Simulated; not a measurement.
# Glassy 91GeO2-6Al2O3-3Sc2O3 (mol %) (102 atoms) in motion, part 3 of 3

Wanted: a short trajectory of glassy 91GeO2-6Al2O3-3Sc2O3 (mol %) (102 atoms) with its pair distributions.

Kohn-Sham DFT, PBE, PAW (set soft_2), plane waves.

The cell: 29 Ge, 4 Al, 2 Sc and 67 O. The quench rate of 50 K/ps is many orders above laboratory rates. The starting topology of bonds comes from the classical model. Only the Γ point is sampled, in a cell whose shortest periodic width is 11 Å.

So far, density (g/cm³): step 4 (distances and neighbours late in the run) 3.81.

## Step 5: Single point at the last frame

The last frame is solved again with fuller output, to read the electronic structure of a thermally displaced geometry.

Contents of input.yaml:

```yaml
crystal:
  lattice:
    - [11.37571, 0.0, 0.0]
    - [0.0, 11.37571, 0.0]
    - [0.0, 0.0, 11.37571]
  atoms:
    - { symbol: Ge, position: [0.33705, 0.95558, 0.92526] }
    - { symbol: Ge, position: [0.13988, 0.8163, 0.09487] }
    - { symbol: Ge, position: [0.17206, 0.72917, 0.6079] }
    - { symbol: Ge, position: [0.76996, 0.55651, 0.01834] }
    - { symbol: Ge, position: [0.03375, 0.79971, 0.36464] }
    - { symbol: Ge, position: [0.92924, 0.43104, 0.21173] }
    - { symbol: Ge, position: [0.4513, 0.49838, 0.60053] }
    - { symbol: Ge, position: [0.96912, 0.19979, 0.87604] }
    - { symbol: Ge, position: [0.72587, 0.0671, 0.59276] }
    - { symbol: Ge, position: [0.19537, 0.3669, 0.91665] }
    - { symbol: Ge, position: [0.84333, 0.68558, 0.78801] }
    - { symbol: Ge, position: [0.53373, 0.71165, 0.03936] }
    - { symbol: Ge, position: [0.66024, 0.41288, 0.34391] }
    - { symbol: Ge, position: [0.05137, 0.51237, 0.70633] }
    - { symbol: Ge, position: [0.8069, 0.37467, 0.5988] }
    - { symbol: Ge, position: [0.29523, 0.5766, 0.11476] }
    - { symbol: Ge, position: [0.29018, 0.04379, 0.66197] }
    - { symbol: Ge, position: [0.92319, 0.05241, 0.43755] }
    - { symbol: Ge, position: [0.4228, 0.71169, 0.77837] }
    - { symbol: Ge, position: [0.92259, 0.95661, 0.96116] }
    - { symbol: Ge, position: [0.39252, 0.91332, 0.41499] }
    - { symbol: Ge, position: [0.53541, 0.179, 0.18474] }
    - { symbol: Ge, position: [0.51489, 0.22506, 0.66845] }
    - { symbol: Ge, position: [0.71769, 0.33324, 0.85154] }
    - { symbol: Ge, position: [0.64551, 0.73327, 0.59198] }
    - { symbol: Ge, position: [0.42608, 0.59648, 0.35713] }
    - { symbol: Ge, position: [0.68401, 0.9366, 0.1326] }
    - { symbol: Ge, position: [0.00499, 0.14257, 0.1853] }
    - { symbol: Ge, position: [0.09037, 0.22834, 0.58453] }
    - { symbol: Al, position: [0.27281, 0.0463, 0.20648] }
    - { symbol: Al, position: [0.66312, 0.9122, 0.41156] }
    - { symbol: Al, position: [0.95661, 0.91444, 0.69924] }
    - { symbol: Al, position: [0.44623, 0.21579, 0.92805] }
    - { symbol: Sc, position: [0.76127, 0.68173, 0.27815] }
    - { symbol: Sc, position: [0.16885, 0.47471, 0.41528] }
    - { symbol: O, position: [0.92948, 0.04143, 0.27934] }
    - { symbol: O, position: [0.05983, 0.47102, 0.28732] }
    - { symbol: O, position: [0.15424, 0.14426, 0.18444] }
    - { symbol: O, position: [0.16405, 0.44841, 0.78798] }
    - { symbol: O, position: [0.9541, 0.428, 0.61651] }
    - { symbol: O, position: [0.27882, 0.95293, 0.33095] }
    - { symbol: O, position: [0.91864, 0.28195, 0.20947] }
    - { symbol: O, position: [0.34991, 0.52238, 0.47937] }
    - { symbol: O, position: [0.74239, 0.23663, 0.62304] }
    - { symbol: O, position: [0.67724, 0.76346, 0.42569] }
    - { symbol: O, position: [0.77502, 0.6751, 0.9216] }
    - { symbol: O, position: [0.43958, 0.06278, 0.94813] }
    - { symbol: O, position: [0.30467, 0.26581, 0.89997] }
    - { symbol: O, position: [0.65415, 0.08115, 0.15734] }
    - { symbol: O, position: [0.40766, 0.10585, 0.20169] }
    - { symbol: O, position: [0.97713, 0.19418, 0.46937] }
    - { symbol: O, position: [0.50092, 0.34509, 0.5848] }
    - { symbol: O, position: [0.4072, 0.75273, 0.35656] }
    - { symbol: O, position: [0.76988, 0.42888, 0.46091] }
    - { symbol: O, position: [0.29927, 0.55483, 0.27868] }
    - { symbol: O, position: [0.42796, 0.52853, 0.74823] }
    - { symbol: O, position: [0.77681, 0.48288, 0.2489] }
    - { symbol: O, position: [0.53051, 0.9718, 0.37823] }
    - { symbol: O, position: [0.37633, 0.16879, 0.67238] }
    - { symbol: O, position: [0.01504, 0.2287, 0.71855] }
    - { symbol: O, position: [0.69295, 0.90745, 0.57267] }
    - { symbol: O, position: [0.343, 0.9566, 0.55143] }
    - { symbol: O, position: [0.02322, 0.83706, 0.9814] }
    - { symbol: O, position: [0.75968, 0.05769, 0.43612] }
    - { symbol: O, position: [0.90146, 0.52186, 0.07878] }
    - { symbol: O, position: [0.53884, 0.78202, 0.69686] }
    - { symbol: O, position: [0.92193, 0.69878, 0.34292] }
    - { symbol: O, position: [0.17315, 0.33368, 0.51105] }
    - { symbol: O, position: [0.55132, 0.86483, 0.07388] }
    - { symbol: O, position: [0.56112, 0.52867, 0.31376] }
    - { symbol: O, position: [0.78339, 0.68099, 0.64318] }
    - { symbol: O, position: [0.60095, 0.28289, 0.28531] }
    - { symbol: O, position: [0.57782, 0.08842, 0.63579] }
    - { symbol: O, position: [0.57227, 0.25449, 0.82476] }
    - { symbol: O, position: [0.86515, 0.83869, 0.80813] }
    - { symbol: O, position: [0.68563, 0.42815, 0.97548] }
    - { symbol: O, position: [0.19207, 0.67902, 0.06964] }
    - { symbol: O, position: [0.772, 0.93438, 0.00542] }
    [... 18 atom lines left out ...]
    - { symbol: O, position: [0.24967, 0.46373, 0.01844] }
    - { symbol: O, position: [0.95515, 0.10489, 0.03894] }
    - { symbol: O, position: [0.89284, 0.03387, 0.61757] }
    - { symbol: O, position: [0.7317, 0.86506, 0.2599] }
    - { symbol: O, position: [0.14708, 0.08226, 0.61425] }
    - { symbol: O, position: [0.81563, 0.22265, 0.8814] }
kpoints:
  mp_grid: { grid: [1, 1, 1] }
hamiltonian:
  xc: pbe
scf:
  occupations: { method: gaussian, width: 0.025 }
output:
  forces: true
  stress: true
  populations: true
  dos:
    method: { smearing: { sigma: 0.1 } }
    de: 0.1
    projected: { site_lists: { Al: [Al], Ge: [Ge], O: [O], Sc: [Sc] } }
  eigenvalues: true
  write_density: true
  write_potential: true
  volumetric_format: npy
```

Run with:

```sh
$ dft run input.yaml --threads 4 --pin off --max-ram 8192MiB --backend cpu --events-out ev --progress --plain --runs-dir out
```

Numbers of over 12 decimals in the logs are rounded to 6 here.

Log:

```text
[...]
Crystal: 102 atoms, lattice volume = 1472.094 Å³
Basis set: ecut = 420 eV, 28671 PW (Γ), exchange–correlation on 160×160×160 points (8 copies of the dense FFT grid, shifted against one another)
Bands: 523, of which v1, the nominal top of the filled ones, is band 421 counted from 1 (420 counted from 0)
Symmetry: 1 space group operations
[...]
k-points: 1
[...]
SCF iter   1: F=—  HF=-168993.561351 eV  |F-HF|=—  |Δ(HF+E_count)|=         —  Δρ=2.94e-3  dr2=1.14e-1  ethr=1.77e-3  ⟨swp⟩=6.0  Hψ=2050  notcnv=0  defer=60
[...]
SCF iter  10: F=-168993.563550 eV  HF=-168993.563550 eV  |F-HF|=3.73e-9  |Δ(HF+E_count)|=   7.40e-8  Δρ=1.32e-6  dr2=2.52e-8  ethr=1.19e-11  ⟨swp⟩=14.0  Hψ=3609  notcnv=0
SCF 1 converged in 10 iterations: F = -168993.563550 eV  dr2 = 2.52e-8
[...]
SCF converged after 10 iterations
Free energy (F): -168993.563550 eV
[...]
Internal energy: -168993.563550 eV  (E = F + TS)
E sigma→0 (E₀):  -168993.563550 eV
Fermi energy:    5.055880 eV
[...]
--- Forces (eV/Å), atoms counted from 1 ---
  atom   1  Ge     0.11492891    -0.90716629     0.74053676
  atom   2  Ge    -0.87846222     1.57313358    -2.98197107
  atom   3  Ge    -0.14341044     0.62328701    -2.06998660
  atom   4  Ge    -2.79328941    -0.21840346    -0.18335432
  atom   5  Ge     0.32276568     0.19361593     2.08904153
  atom   6  Ge    -0.26616525     1.57660727     0.02904440
  atom   7  Ge     0.76414959     0.97968390     0.36740414
  atom   8  Ge     2.20500224    -1.16449872    -1.16086180
  atom   9  Ge     1.54818008    -0.10816604     0.52581217
  atom  10  Ge     0.04380326    -0.62754066    -0.65061387
  atom  11  Ge    -2.81334366     3.41941542    -1.25495364
  atom  12  Ge     1.86218400     0.28700810    -0.25378829
  atom  13  Ge     1.05045775    -0.58258503    -1.07170898
  atom  14  Ge    -1.70308643    -0.84291817     0.46996785
[...]
atom 101  O      0.68287692     0.43023789    -0.61063293
  atom 102  O      0.78190218    -0.85698865     0.43706288
  max |Σ_I F_I| component: 1.18e-4 eV/Å
--- Stress (GPa, compression-positive) ---
        0.243263      -0.432998      -1.916365
       -0.432998      -0.483722      -2.228387
       -1.916366      -2.228384       0.232459
  P = ⅓ Tr σ = -0.0027 GPa (-0.027 kbar)
--- Band table (eV) ---
[...]
--- Löwdin populations: 102 sites ---
  site symbol       q [e]
     0     Ge     12.4206
     1     Ge     12.4139
     2     Ge     12.4536
[...]
101      O      6.7069
  spilling = 0.005177 (of n_electrons = 842.000000)
```

Elapsed: 24 s, on 4 threads of Intel Xeon Platinum 8175M at 2.50GHz (Skylake/Cascade Lake), shared host; peak memory 2.4 GiB.

The run gave:

- free energy: -168993.5636 eV
- free energy per atom: -1656.7996 eV/atom
- SCF cycles: 10
- pressure: -0.002667 GPa
- r.m.s. force component: 1.095 eV/Å
- longest force: 5.226 eV/Å
- Fermi energy: 5.056 eV
- gap (highest filled to lowest empty level): 1.589 eV
- spilling of the projection: 0.005177

Length of the force by element:

```
element  coordination  atoms  mean length of the force (eV/Å)  spread  least  most
     Al           all      4                             1.76   0.476   1.14  2.32
     Ge           all     29                             2.16   0.793  0.905  4.60
      O           all     67                             1.42   0.933  0.189  5.23
     Sc           all      2                             1.75   0.289   1.46  2.04
```

Löwdin charges by element (they lack the spilled electrons, 0.043 e an atom on average):

```
element  coordination  atoms  mean charge (e)  spread   least    most
     Al           all      4             1.34  0.0232    1.30    1.37
     Ge           all     29             1.56  0.0413    1.49    1.64
      O           all     67           -0.731  0.0323  -0.815  -0.669
     Sc           all      2             1.37  0.0077    1.37    1.38
```

Density of states as counts of states in windows of 1 eV (from the Fermi level), total and the larger projections:

```
from (eV)  to (eV)  total   O p  Ge p  Ge s
      -10       -9   15.0   8.4   0.7   4.7
       -9       -8   17.5  10.3   1.3   4.2
       -8       -7   14.3   9.1   1.5   2.3
       -7       -6   34.0  24.8   6.6   0.7
       -6       -5   38.7  29.1   6.7   0.5
       -5       -4   49.0  39.2   5.5   0.5
       -4       -3   67.7  60.2   3.4   0.4
       -3       -2   93.9  88.3   1.8   0.3
       -2       -1   57.1  54.7   0.7   0.1
       -1        0    4.9   4.7   0.1   0.0
        0        1    2.0   0.5   0.1   0.9
        1        2    3.2   1.0   0.3   1.3
        2        3   16.4   4.0   1.6   5.4
        3        4   26.7   5.8   2.8   6.0
        4        5   19.0   4.7   3.9   4.8
```

Between -26 and -10 eV lie 434 more states.

The levels nearest the highest filled one (over half full), pooled over k-points and spins:

```
level less the highest filled one (eV)  occupation
                                -0.464           2
                                -0.425           2
                                -0.333           2
                                -0.281           2
                                -0.073           2
                                     0           2
                                  1.59           0
                                  2.57           0
                                  2.74           0
                                  3.08           0
                                  3.28           0
                                  3.40           0
```

Valence density in the ab plane at fractional z = 0.426, with atoms of Ge and Al and Sc and O within 0.2 Å of it. It is the smooth field of the valence electrons, not physical close to the nuclei.

Ten steps, logarithmic in the rise over the least value, from '_' (0 e/Å³) to '@' (26 e/Å³), each cell a mean:
```
::::..__________......--====::--====--::..__....::........::::::
==--::..________....::**@@@@==--------..__________________..::--
==--::..__________..::++%%%%==::........____________________..--
----::..____________..::----....______..::::::..____________..::
----::::::::..________..::::....______::==++++--..__________....
::::::==++++--..______..::::::..______::++****==::________......
....::==****==::______..::::....______..--++++--..______........
____..--====--..________........________....::..________........
______........________....::......______________________________
____________________..::::::::......____________________________
________..::::..__..------::::......____________________________
______::++**++--..::--==--::..________________......____________
____..--**##**++....::::::..____________......--====::..________
______::==++++--..______________________..::::==++++--..________
________..::::..________________________....::--====::..________
________........__________________________............__________
________......__________________________________________________
....________________________________________________________..::
--::______________________________________________________::--==
==::..__________________________________________________..::==++
::..__________________________________________..::........::----
..__________________________________________::==++++--::==****--
..______________________________......____..--**##**==--**@@@@==
....__________________........::----::..__..::==++==--::==##**--
```
Columns run along a (11.4 Å), rows up along b (11.4 Å). Atoms in or near the plane, at fractional coordinates: Ge at (0.92, 0.05), Ge at (0.39, 0.91), Al at (0.66, 0.91), Sc at (0.17, 0.47), O at (0.68, 0.76), O at (0.76, 0.06).

Electrostatic potential energy in the ab plane at fractional z = 0.426, with atoms of Ge and Al and Sc and O within 0.2 Å of it. With pseudopotentials it is smooth inside the atoms' cores, unlike the true potential.

Ten even steps from '_' (-32 eV) to '@' (11 eV), each cell a mean:
```
##%%@@@@@@@@@@@@@@%%##==::::++**==--****++++++**%%%%%%%%**++**##
--**%%@@@@@@@@@@@@%%==..____..++****##++**##++++##%%@@@@%%%%%%**
==++%%@@@@@@@@@@@@%%==..____::**%%%%##++++**++++##%%@@@@@@@@%%**
++==**##@@@@@@@@@@%%##++--==**%%@@@@%%##**++++##%%@@@@@@@@@@%%##
--::==**%%@@@@@@@@@@@@%%%%%%%%@@@@@@@@%%++..::**@@@@@@@@@@@@%%**
====++==..::**@@@@@@@@@@%%%%@@@@@@@@@@%%::____--@@@@@@@@@@@@%%##
%%####--____==@@@@@@@@@@@@%%@@@@@@@@@@@@**----##@@@@@@@@@@@@@@%%
@@@@@@##====%%@@@@@@@@@@%%%%%%%%@@@@@@@@@@@@@@@@@@@@@@@@@@@@@@@@
@@@@@@@@@@@@@@@@@@@@@@%%**++++##%%@@@@@@@@@@@@@@@@@@@@@@@@@@@@@@
@@@@@@@@%%%%%%%%@@@@%%##++----++%%@@@@@@@@@@@@@@@@@@@@@@@@@@@@@@
@@@@%%##++==++**%%%%##++++++++##%%@@@@@@@@@@@@@@@@@@@@@@@@@@@@@@
@@%%##==..____--**%%**==**##%%%%%%@@@@@@@@%%@@@@@@@@@@@@@@@@@@@@
@@%%##--______..**%%%%%%%%@@@@@@@@@@%%%%########==++%%@@@@@@@@@@
@@@@##++::__..==##%%@@@@@@@@@@@@@@@@%%##**++**--__..**@@@@@@@@@@
@@@@%%%%##****##%%@@@@@@@@@@@@@@@@@@%%##********==++%%@@@@@@@@@@
@@@@@@@@@@%%%%@@@@@@@@@@@@@@@@@@@@@@@@%%####%%%%@@@@@@@@@@@@@@@@
@@@@@@@@@@@@@@@@@@@@@@@@@@@@@@@@@@@@@@@@@@@@@@@@@@@@@@@@@@@@@@@@
@@@@@@@@@@@@@@@@@@@@@@@@@@@@@@@@@@@@@@@@@@@@@@@@@@@@@@@@@@@@@@@@
**@@@@@@@@@@@@@@@@@@@@@@@@@@@@@@@@@@@@@@@@@@@@@@@@@@@@@@@@@@**==
++@@@@@@@@@@@@@@@@@@@@@@@@@@@@@@@@@@@@@@@@@@@@@@@@@@@@@@@@%%++::
%%@@@@@@@@@@@@@@@@@@@@@@@@@@@@@@@@@@@@@@@@@@@@@@@@@@@@%%##**++**
##%%@@@@@@@@@@@@@@@@@@@@@@@@@@@@@@@@@@@@@@@@%%==..--##**::__..--
**%%@@@@@@@@@@@@@@@@@@@@@@@@@@@@@@@@@@@@@@@@##______====______..
##%%@@@@@@@@@@@@@@@@@@%%####%%%%####%%%%%%####==::==##++..____--
```
Columns run along a (11.4 Å; values clipped at the 3rd and 97th percentile), rows up along b (11.4 Å). Atoms in or near the plane, at fractional coordinates: Ge at (0.92, 0.05), Ge at (0.39, 0.91), Al at (0.66, 0.91), Sc at (0.17, 0.47), O at (0.68, 0.76), O at (0.76, 0.06).

Mean Löwdin charges: Al +1.34, Ge +1.56, O -0.73, Sc +1.37 e (they miss 0.52 % of the electrons, so they add up to more than the cell's charge). The largest share in the top eV of filled states is O p (97 % of the projected weight), and in the lowest eV of empty states Ge s (45 % of the projected weight).

Local excerpt of 10 atoms (numbers count through the whole input) about O81, which bears the longest force; x, y, z are measured from there.

```
atom      x      y      z  distance (Å)  bonds  Löwdin charge (e)     Fx     Fy  Fz (eV/Å)
 O81   0.00   0.00   0.00          0.00      2              -0.74   4.21  -3.08       0.28
Ge11  -1.36   0.89  -0.05          1.63      4               1.61  -2.81   3.42      -1.25
Ge14   1.00  -1.08  -0.98          1.77      4               1.58  -1.70  -0.84       0.47
 O46  -2.14   0.77   1.47          2.70      2              -0.70  -0.54  -0.84       0.54
 O71  -2.04   0.84  -1.70          2.79      2              -0.72  -0.22  -0.70       0.33
 O75  -1.11   2.63   0.17          2.86      2              -0.77   0.86   1.53      -1.23
 O40  -0.10  -2.04  -2.01          2.86      2              -0.74   0.23  -0.30      -0.85
 O79   1.13   2.29  -1.35          2.89      2              -0.78   0.61   0.11       0.62
 O39   2.29  -1.81  -0.05          2.92      2              -0.73  -0.08   0.10      -0.23
 O82   1.78  -0.28  -2.31          2.93      3              -0.72   0.33  -1.09      -0.05
```

The column of bonds counts only the pairs O-Ge within 2.27 Å, O-Al within 2.33 Å, O-Sc within 2.76 Å; other neighbours, such as metal atoms beside each other in a compound, aren't counted, and periodic images can show an atom twice.

## Step 6: Summary of results

| Item | Value |
| --- | --- |
| mean temperature, second half | 638.6 K |
| temperature swing, second half | 37.34 K |
| slope of the conserved energy against time, by least squares | 0.0076 meV/atom/ps |
| free energy per atom | -1656.7996 eV/atom |
| pressure | -0.002667 GPa |
| r.m.s. force component | 1.095 eV/Å |
| gap (highest filled to lowest empty level) | 1.589 eV |
| wall time of the 3 DFT runs | 28 min |

What this shows: Over the second half of 180 fs the temperature averages 639 K with swings of 37 K r.m.s. The conserved energy stays within 0.11 meV/atom, peak to peak. The mean temperature of 639 K lies well off the 300 K of the input: without a thermostat, the energy that the start releases heats the cell. The run spans 0.18 ps, too short for its means to be equilibrium values. Counting bonds to Ge and Al alone, not to Sc, 85 % of the oxygens join two of these atoms and 4 % one; 10 % join three. The highest filled and lowest empty levels differ by 1.59 eV (at Γ alone); a semilocal functional tends to put such gaps too low. In a disordered cell it changes from sample to sample, and tail or defect levels can set it.

Caveats: The pressure of a single frame lacks the kinetic term, about 0.61 GPa here.

[Logs are printed without paths, hosts, clocks, repeated set-up lines and the standing remarks that a program may print on its own settings, such as how far it seeks lower states.]

[Hosts, paths, dates, database ids (printed as entryN), source tags and the programs' standing remarks are cut or masked in the printed files.]
